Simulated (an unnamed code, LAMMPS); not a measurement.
# Elastic response of glassy 59SiO2-21CaO-14ZnO-7Cr2O3 (mol %) (81 atoms), part 2 of 4

Aim: relax glassy 59SiO2-21CaO-14ZnO-7Cr2O3 (mol %) (81 atoms), then change its volume to read the bulk modulus from the stress.

unnamed code; Kohn-Sham DFT, PBE, PAW (set soft_2), plane waves.

The cell: 17 Si, 6 Ca, 4 Zn, 4 Cr and 50 O. The quench rate of 20 K/ps far exceeds what a furnace or splat quench reaches. The starting topology of bonds comes from the classical model. Without a Hubbard term or exact exchange, open shells on Cr are likely too delocalised. Sampling is at Γ alone.

So far. Step 2 (Single point at the start): The r.m.s. force at the start is 1.3 eV/Å.

### Step 3. Cell and atoms relaxed

Cell and atoms are freed together, to release stress as well as forces.

Contents of input.yaml:

```yaml
crystal:
  lattice:
    - [10.14983, 0.0, 0.0]
    - [0.0, 10.14983, 0.0]
    - [0.0, 0.0, 10.14983]
  atoms:
    [... the 81 atom lines of step 2 ...]
magnetization:
  spin_polarized: true
kpoints:
  mp_grid: { grid: [1, 1, 1] }
hamiltonian:
  xc: pbe
scf:
  occupations: { method: gaussian, width: 0.025 }
  lower_state_search: "off"
output:
  forces: true
relax:
  f_tol: 0.05
  max_steps: 150
  cell: {}
```

Command:

```sh
> dft run input.yaml --threads 4 --pin off --max-ram 8192MiB --backend cpu --events-out ev --progress --plain --runs-dir out
```

Numbers of over 12 decimals in the logs are rounded to 6 here.

The log of the run:

```text
[...]
Crystal: 81 atoms, lattice volume = 1045.626 Å³
Basis set: ecut = 420 eV, 20341 PW (Γ), exchange–correlation on 144×144×144 points (8 copies of the dense FFT grid, shifted against one another)
Bands: 353, of which v1, the nominal top of the filled ones, is band 266 counted from 1 (265 counted from 0)
Symmetry: 1 space group operations
[...]
k-points: 1
[...]
Starting moments: Σ|m| = 12 μB on 4 of 81 sites
[...]
SCF iter   1: F=—  HF=-76985.662764 eV  |F-HF|=—  |Δ(HF+E_count)|=         —  Δρ=6.26e-2 (↑5.26e-2 ↓6.26e-2)  dr2=1.99e2  dr2_m=3.77e0  M=2.000 μB ∫|m|=13.965 μB  β_m=0.30  ethr=3.10e-3  ⟨swp⟩=8.5  Hψ=3317  notcnv=0  defer=97
[...]
SCF iter   5: F=—  HF=-76952.076973 eV  |F-HF|=—  |Δ(HF+E_count)|=    1.37e1  Δρ=5.71e-2 (↑5.71e-2 ↓3.09e-2)  dr2=1.17e2  dr2_m=6.45e0  M=4.000 μB ∫|m|=12.493 μB  β_m=0.22  ethr=3.10e-3  ⟨swp⟩=3.0  Hψ=1640  notcnv=0  defer=156
[...]
SCF iter  15: F=—  HF=-76940.134483 eV  |F-HF|=—  |Δ(HF+E_count)|=   8.04e-3  Δρ=3.36e-3 (↑3.36e-3 ↓2.14e-3)  dr2=3.89e-1  dr2_m=2.59e-2  M=6.000 μB ∫|m|=12.501 μB  β_m=0.66  ethr=1.08e-4  ⟨swp⟩=3.5  Hψ=1355  notcnv=0  defer=158
[...]
SCF iter  17: F=—  HF=-76940.077417 eV  |F-HF|=—  |Δ(HF+E_count)|=   9.93e-3  Δρ=8.91e-4 (↑8.91e-4 ↓5.99e-4)  dr2=2.44e-2  dr2_m=7.71e-4  M=5.946 μB ∫|m|=12.507 μB  β_m=0.64  ethr=1.82e-5  ⟨swp⟩=3.0  Hψ=1638  notcnv=0  defer=161
[...]
SCF iter  30: F=—  HF=-76940.077667 eV  |F-HF|=—  |Δ(HF+E_count)|=   3.06e-8  Δρ=2.36e-6 (↑2.09e-6 ↓2.36e-6)  dr2=2.07e-7  dr2_m=1.79e-8  M=5.941 μB ∫|m|=12.502 μB  β_m=0.46  ethr=2.57e-11  ⟨swp⟩=2.0  Hψ=568  notcnv=0  defer=159
SCF iter  31: F=-76940.077667 eV  HF=-76940.077667 eV  |F-HF|=5.38e-10  |Δ(HF+E_count)|=   3.39e-9  Δρ=3.29e-7 (↑3.29e-7 ↓2.69e-7)  dr2=2.91e-9  dr2_m=4.45e-10  M=5.942 μB ∫|m|=12.502 μB  ethr=1.88e-11  ⟨swp⟩=1.5  Hψ=1271  notcnv=0
SCF 1 converged in 31 iterations: F = -76940.077667 eV  dr2 = 2.91e-9
[...]
relax step   1: F+E_penalty+E_count = -76940.07766695 eV  Δ(F+E_penalty+E_count) = +0.000e0 eV  max|allowed force component| = 3.737e0 eV/Å  Δτ_max = 0.0000 Å  P = +4.801 GPa  Ω = 1045.626 Å³  (31 SCF iters, dr2 threshold 1.00e-7 eV, accepted)
[... from here on, the SCF cycles and remarks between the steps are left out ...]
relax step   2: F+E_penalty+E_count = -76944.18310324 eV  Δ(F+E_penalty+E_count) = -4.105e0 eV  max|allowed force component| = 2.156e0 eV/Å  Δτ_max = 0.1949 Å  P = +2.698 GPa  Ω = 1048.739 Å³  energy of the carried Pulay correction = -1.178e-2 eV  (13 SCF iters, dr2 threshold 8.10e-6 eV, accepted)
relax step   3: F+E_penalty+E_count = -76946.17575429 eV  Δ(F+E_penalty+E_count) = -1.993e0 eV  max|allowed force component| = 8.011e-1 eV/Å  Δτ_max = 0.1991 Å  P = -0.552 GPa  Ω = 1071.731 Å³  energy of the carried Pulay correction = -9.767e-2 eV  (13 SCF iters, dr2 threshold 8.10e-6 eV, accepted)
relax step   4: F+E_penalty+E_count = -76946.71685950 eV  Δ(F+E_penalty+E_count) = -5.411e-1 eV  max|allowed force component| = 5.533e-1 eV/Å  Δτ_max = 0.2000 Å  P = -0.042 GPa  Ω = 1070.902 Å³  energy of the carried Pulay correction = -9.461e-2 eV  (10 SCF iters, dr2 threshold 8.10e-6 eV, accepted)
relax step   5: F+E_penalty+E_count = -76946.90773531 eV  Δ(F+E_penalty+E_count) = -1.909e-1 eV  max|allowed force component| = 3.400e-1 eV/Å  Δτ_max = 0.0985 Å  P = -0.003 GPa  Ω = 1071.566 Å³  energy of the carried Pulay correction = -9.707e-2 eV  (9 SCF iters, dr2 threshold 8.10e-6 eV, accepted)
relax step   6: F+E_penalty+E_count = -76947.04840218 eV  Δ(F+E_penalty+E_count) = -1.407e-1 eV  max|allowed force component| = 3.578e-1 eV/Å  Δτ_max = 0.1492 Å  P = +0.307 GPa  Ω = 1067.249 Å³  energy of the carried Pulay correction = -8.108e-2 eV  (10 SCF iters, dr2 threshold 7.23e-6 eV, accepted)
relax step   7: F+E_penalty+E_count = -76947.09016149 eV  Δ(F+E_penalty+E_count) = -4.176e-2 eV  max|allowed force component| = 1.814e-1 eV/Å  Δτ_max = 0.0632 Å  P = -0.109 GPa  Ω = 1072.363 Å³  energy of the carried Pulay correction = -1.000e-1 eV  (8 SCF iters, dr2 threshold 8.00e-6 eV, accepted)
relax step   8: F+E_penalty+E_count = -76947.13889378 eV  Δ(F+E_penalty+E_count) = -4.873e-2 eV  max|allowed force component| = 3.407e-1 eV/Å  Δτ_max = 0.2000 Å  P = -0.280 GPa  Ω = 1074.892 Å³  energy of the carried Pulay correction = -1.093e-1 eV  (11 SCF iters, dr2 threshold 2.06e-6 eV, accepted)
relax step   9: F+E_penalty+E_count = -76947.19847141 eV  Δ(F+E_penalty+E_count) = -5.958e-2 eV  max|allowed force component| = 1.850e-1 eV/Å  Δτ_max = 0.0435 Å  P = +0.077 GPa  Ω = 1072.868 Å³  energy of the carried Pulay correction = -1.019e-1 eV  (7 SCF iters, dr2 threshold 7.25e-6 eV, accepted)
[...]
relax step  17: F+E_penalty+E_count = -76947.41831900 eV  Δ(F+E_penalty+E_count) = +2.759e-2 eV  max|allowed force component| = 3.019e-1 eV/Å  Δτ_max = 0.2000 Å  P = -0.012 GPa  Ω = 1077.269 Å³  energy of the carried Pulay correction = -1.181e-1 eV  (10 SCF iters, dr2 threshold 1.53e-6 eV, rejected (line search))
relax step  18: F+E_penalty+E_count = -76947.47298433 eV  Δ(F+E_penalty+E_count) = -2.708e-2 eV  max|allowed force component| = 1.103e-1 eV/Å  Δτ_max = 0.0961 Å  P = +0.059 GPa  Ω = 1077.681 Å³  energy of the carried Pulay correction = -1.196e-1 eV  (15 SCF iters, accepted)
relax step  19: F+E_penalty+E_count = -76947.45799643 eV  Δ(F+E_penalty+E_count) = +1.499e-2 eV  max|allowed force component| = 1.540e-1 eV/Å  Δτ_max = 0.0801 Å  P = +0.100 GPa  Ω = 1076.483 Å³  energy of the carried Pulay correction = -1.152e-1 eV  (10 SCF iters, dr2 threshold 7.61e-7 eV, rejected (line search))
relax step  20: F+E_penalty+E_count = -76947.48054330 eV  Δ(F+E_penalty+E_count) = -7.559e-3 eV  max|allowed force component| = 6.470e-2 eV/Å  Δτ_max = 0.0389 Å  P = -0.049 GPa  Ω = 1077.823 Å³  energy of the carried Pulay correction = -1.201e-1 eV  (14 SCF iters, accepted)
relax step  21: F+E_penalty+E_count = -76947.48560318 eV  Δ(F+E_penalty+E_count) = -5.060e-3 eV  max|allowed force component| = 6.483e-2 eV/Å  Δτ_max = 0.0500 Å  P = +0.007 GPa  Ω = 1076.920 Å³  energy of the carried Pulay correction = -1.168e-1 eV  (10 SCF iters, dr2 threshold 2.62e-7 eV, accepted)
relax step  22: F+E_penalty+E_count = -76947.48897701 eV  Δ(F+E_penalty+E_count) = -3.374e-3 eV  max|allowed force component| = 3.085e-2 eV/Å  Δτ_max = 0.0231 Å  P = -0.001 GPa  Ω = 1076.847 Å³  energy of the carried Pulay correction = -1.165e-1 eV  (8 SCF iters, dr2 threshold 2.63e-7 eV, accepted)
relax step  23: F+E_penalty+E_count = -76947.69124836 eV  Δ(F+E_penalty+E_count) = -2.023e-1 eV  max|allowed force component| = 3.016e-2 eV/Å  Δτ_max = 0.0000 Å  P = +0.281 GPa  Ω = 1076.847 Å³  stress off target by 5.67e-1 GPa  SCF on the basis re-selected at this cell (its energy is not comparable with the rows above)  (10 SCF iters)
relax step  24: F+E_penalty+E_count = -76947.68015911 eV  Δ(F+E_penalty+E_count) = +1.109e-2 eV  max|allowed force component| = 4.819e-2 eV/Å  Δτ_max = 0.0307 Å  P = -0.103 GPa  Ω = 1082.459 Å³  energy of the carried Pulay correction = -1.995e-2 eV  (9 SCF iters, dr2 threshold 8.04e-7 eV, accepted)
relax step  25: F+E_penalty+E_count = -76947.68500747 eV  Δ(F+E_penalty+E_count) = -4.848e-3 eV  max|allowed force component| = 2.876e-2 eV/Å  Δτ_max = 0.0098 Å  P = -0.049 GPa  Ω = 1081.887 Å³  energy of the carried Pulay correction = -1.785e-2 eV  (9 SCF iters, dr2 threshold 6.79e-8 eV, accepted)
relax step  26: F+E_penalty+E_count = -76947.67931215 eV  Δ(F+E_penalty+E_count) = +5.695e-3 eV  max|allowed force component| = 7.288e-2 eV/Å  Δτ_max = 0.0414 Å  P = -0.018 GPa  Ω = 1082.275 Å³  energy of the carried Pulay correction = -1.926e-2 eV  (12 SCF iters, dr2 threshold 1.01e-8 eV, rejected (line search))
relax step  27: F+E_penalty+E_count = -76947.68711967 eV  Δ(F+E_penalty+E_count) = -2.112e-3 eV  max|allowed force component| = 1.518e-2 eV/Å  Δτ_max = 0.0128 Å  P = +0.014 GPa  Ω = 1081.676 Å³  energy of the carried Pulay correction = -1.707e-2 eV  (13 SCF iters, accepted)
relax step  28: F+E_penalty+E_count = -76947.70911277 eV  Δ(F+E_penalty+E_count) = -2.199e-2 eV  max|allowed force component| = 1.535e-2 eV/Å  Δτ_max = 0.0000 Å  P = +0.026 GPa  Ω = 1081.676 Å³  stress off target by 6.56e-2 GPa  SCF on the basis re-selected at this cell (its energy is not comparable with the rows above)  (7 SCF iters)
relax step  29: F+E_penalty+E_count = -76947.70741274 eV  Δ(F+E_penalty+E_count) = +1.700e-3 eV  max|allowed force component| = 1.319e-2 eV/Å  Δτ_max = 0.0087 Å  P = +0.006 GPa  Ω = 1082.377 Å³  energy of the carried Pulay correction = -2.355e-3 eV  (10 SCF iters, dr2 threshold 1.08e-8 eV, accepted)
relax step  30: F+E_penalty+E_count = -76947.71143993 eV  Δ(F+E_penalty+E_count) = -4.027e-3 eV  max|allowed force component| = 1.332e-2 eV/Å  Δτ_max = 0.0000 Å  P = +0.007 GPa  Ω = 1082.377 Å³  stress off target by 1.80e-2 GPa  SCF on the basis re-selected at this cell (its energy is not comparable with the rows above)  (6 SCF iters)
[...]
SCF converged after 6 iterations
Magnetization: 6.0000 μB (269.0000 up, 263.0000 down)
Absolute magnetization: 12.3708 μB (∫|ρ↑−ρ↓|, with the PAW one-centre terms)
[...]
Per-site moments (μB) at R_I (Å): [(0.000894393, 0.654639), (0.000660808, 0.662447), (0.000444808, 0.672737), (0.00277436, 0.675133), (-0.000125243, [...]
Free energy (F): -76947.711440 eV
[...]
Internal energy: -76947.711440 eV  (E = F + TS)
E sigma→0 (E₀):  -76947.711440 eV
Fermi energy:    6.852078 eV
[...]
Σ components = -76947.711440   (vs F -76947.711440, Δ=0.00e0)
--- Forces (eV/Å), atoms counted from 1 ---
  atom   1  Si     0.00288767     0.00594013    -0.00173737
  atom   2  Si    -0.00061949    -0.00853984    -0.01331958
  atom   3  Si    -0.00696003     0.00364604     0.00786230
  atom   4  Si    -0.00513842    -0.00154559     0.00744442
[...]
atom  81  O     -0.00557593     0.00164615    -0.00382852
  max |Σ_I F_I| component: 3.37e-5 eV/Å
--- Stress (GPa, compression-positive) ---
        0.012892      -0.006518      -0.006304
       -0.006518       0.004644      -0.002542
       -0.006304      -0.002543       0.004406
  P = ⅓ Tr σ = 0.0073 GPa (0.073 kbar)
--- Relaxed structure (27 steps of the walk, 24 accepted, 3 SCFs on fresh bases) ---
  F+E_penalty+E_count = -76947.71143993 eV   max|allowed force component| = 1.332e-2 eV/Å   (the final SCF, on the basis selected at the relaxed cell)
  cell:  # Å, volume = 1082.3765 Å³
    - [10.529801, -0.154734, -0.00626455]
    - [-0.154734, 10.068512, 0.144556]
    - [-0.00626455, 0.144556, 10.213611]
  atoms:
    - { symbol: Si, position: [0.254832, 0.136364, 0.998356] }
    - { symbol: Si, position: [0.865868, 0.549308, 0.974504] }
    - { symbol: Si, position: [0.460308, 0.131159, 0.338958] }
    - { symbol: Si, position: [0.168676, 0.581188, 0.037326] }
[...]
- { symbol: O, position: [0.419821, 0.898033, 0.748400] }
```

Run time: 9.8 min. Hardware: 4 threads of AMD EPYC 7R13 (Zen 3), shared host; peak memory 2.5 GiB.

The relaxation converged after 27 steps, with a largest force component of 0.013 eV/Å.

### Step 4. Single point at the relaxed geometry

The electronic structure is read at the final geometry, in a run of its own.

Contents of input.yaml:

```yaml
crystal:
  lattice:
    - [10.5298, -0.15473, -0.00626]
    - [-0.15473, 10.06851, 0.14456]
    - [-0.00626, 0.14456, 10.21361]
  atoms:
    - { symbol: Si, position: [0.25483, 0.13636, 0.99836] }
    - { symbol: Si, position: [0.86587, 0.54931, 0.9745] }
    - { symbol: Si, position: [0.46031, 0.13116, 0.33896] }
    - { symbol: Si, position: [0.16868, 0.58119, 0.03733] }
    - { symbol: Si, position: [0.40667, 0.55332, 0.51917] }
    - { symbol: Si, position: [0.70805, 0.50969, 0.51205] }
    [... 69 atom lines left out ...]
    - { symbol: O, position: [0.023, 0.54663, 0.98678] }
    - { symbol: O, position: [0.82754, 0.21486, 0.34175] }
    - { symbol: O, position: [0.56307, 0.53807, 0.56029] }
    - { symbol: O, position: [0.7967, 0.90003, 0.74765] }
    - { symbol: O, position: [0.64194, 0.84566, 0.56301] }
    - { symbol: O, position: [0.41982, 0.89803, 0.7484] }
magnetization:
  spin_polarized: true
kpoints:
  mp_grid: { grid: [1, 1, 1] }
hamiltonian:
  xc: pbe
scf:
  occupations: { method: gaussian, width: 0.025 }
  lower_state_search: "off"
output:
  forces: true
  stress: true
  populations: true
  dos:
    method: { smearing: { sigma: 0.15 } }
    de: 0.1
    projected: { site_lists: { Ca: [Ca], Cr: [Cr], O: [O], Si: [Si], Zn: [Zn] } }
  eigenvalues: true
  write_density: true
  write_potential: true
  volumetric_format: npy
  elf: true
```

The log of the run:

```text
[...]
Crystal: 81 atoms, lattice volume = 1082.376 Å³
Basis set: ecut = 420 eV, 21181 PW (Γ), exchange–correlation on 144×144×144 points (8 copies of the dense FFT grid, shifted against one another)
Bands: 353, of which v1, the nominal top of the filled ones, is band 266 counted from 1 (265 counted from 0)
Symmetry: 1 space group operations
[...]
k-points: 1
[...]
Starting moments: Σ|m| = 12 μB on 4 of 81 sites
[...]
SCF iter   1: F=—  HF=-76992.437805 eV  |F-HF|=—  |Δ(HF+E_count)|=         —  Δρ=6.01e-2 (↑5.29e-2 ↓6.01e-2)  dr2=1.97e2  dr2_m=4.41e0  M=2.000 μB ∫|m|=12.796 μB  β_m=0.30  ethr=3.10e-3  ⟨swp⟩=9.0  Hψ=3427  notcnv=0  defer=84
[...]
SCF iter  30: F=-76947.711439 eV  HF=-76947.711439 eV  |F-HF|=1.75e-9  |Δ(HF+E_count)|=   1.15e-7  Δρ=1.62e-6 (↑1.62e-6 ↓1.16e-6)  dr2=6.73e-8  dr2_m=3.93e-9  M=6.000 μB ∫|m|=12.341 μB  ethr=1.88e-11  ⟨swp⟩=17.5  Hψ=6346  notcnv=0
SCF 1 converged in 30 iterations: F = -76947.711439 eV  dr2 = 6.73e-8
[...]
SCF converged after 30 iterations
Magnetization: 6.0000 μB (269.0000 up, 263.0000 down)
Absolute magnetization: 12.3708 μB (∫|ρ↑−ρ↓|, with the PAW one-centre terms)
[...]
Per-site moments (μB) at R_I (Å): [(0.000895235, 0.654656), (0.000660608, 0.662444), (0.000444823, 0.672704), (0.00277428, 0.675136), (-0.00012538, 0.666045), [...]
Free energy (F): -76947.711439 eV
[...]
Internal energy: -76947.711439 eV  (E = F + TS)
E sigma→0 (E₀):  -76947.711439 eV
Fermi energy:    6.852298 eV
[...]
--- Forces (eV/Å), atoms counted from 1 ---
  atom   1  Si     0.00256193     0.00919028    -0.00362366
  atom   2  Si    -0.00103138    -0.00979627    -0.01095389
  atom   3  Si    -0.00988361     0.00274759     0.00742189
  atom   4  Si    -0.00570705    -0.00275453     0.00693506
  atom   5  Si    -0.00877526    -0.00092010    -0.00259783
  atom   6  Si     0.00312454     0.00094838     0.00267433
  atom   7  Si    -0.00722346    -0.00085239     0.00143897
  atom   8  Si     0.00143886    -0.00055110    -0.00120865
  atom   9  Si    -0.00123579    -0.00705068     0.00385701
  atom  10  Si     0.00902112    -0.00515054     0.00133799
  atom  11  Si     0.00429425    -0.00722395     0.00291990
  atom  12  Si     0.00469280    -0.00401159    -0.00169805
  atom  13  Si     0.00281171     0.00116358    -0.00350358
  atom  14  Si    -0.00116703    -0.00049040    -0.00263692
[...]
atom  80  O      0.00073163     0.00106399     0.00198291
  atom  81  O     -0.00535821     0.00281659    -0.00318890
  max |Σ_I F_I| component: 3.87e-5 eV/Å
--- Stress (GPa, compression-positive) ---
        0.012585      -0.007103      -0.006030
       -0.007105       0.006160      -0.002641
       -0.006028      -0.002633       0.003641
  P = ⅓ Tr σ = 0.0075 GPa (0.075 kbar)
--- Band table (eV) ---
[...]
--- Löwdin populations: 81 sites ---
  site symbol       q [e]    m [muB]
     0     Si      2.2756     0.0147
     1     Si      2.3677     0.0050
     2     Si      2.3102     0.0034
[...]
80      O      6.9899     0.0005
  spilling = 0.011762 (of n_electrons = 532.000000)
```

Run time: 51 s. Hardware: 4 threads; peak memory 2.4 GiB.

Numbers from this run:

* free energy: -76947.7114 eV
* free energy per atom: -949.9717 eV/atom
* SCF cycles: 30
* pressure: 0.007462 GPa
* r.m.s. force component: 0.00406 eV/Å
* longest force: 0.01473 eV/Å
* Fermi energy: 6.852 eV
* gap (highest filled to lowest empty level): 0.441 eV
* total moment: 6 μB
* absolute moment: 12.37 μB
* spilling of the projection: 0.01176

[end of part 2 of 4]

[Logs are printed without paths, hosts, clocks, repeated set-up lines and the standing remarks that a program may print on its own settings, such as how far it seeks lower states.]

[Hosts, paths, dates, database ids (printed as entryN), source tags and the programs' standing remarks are cut or masked in the printed files.]
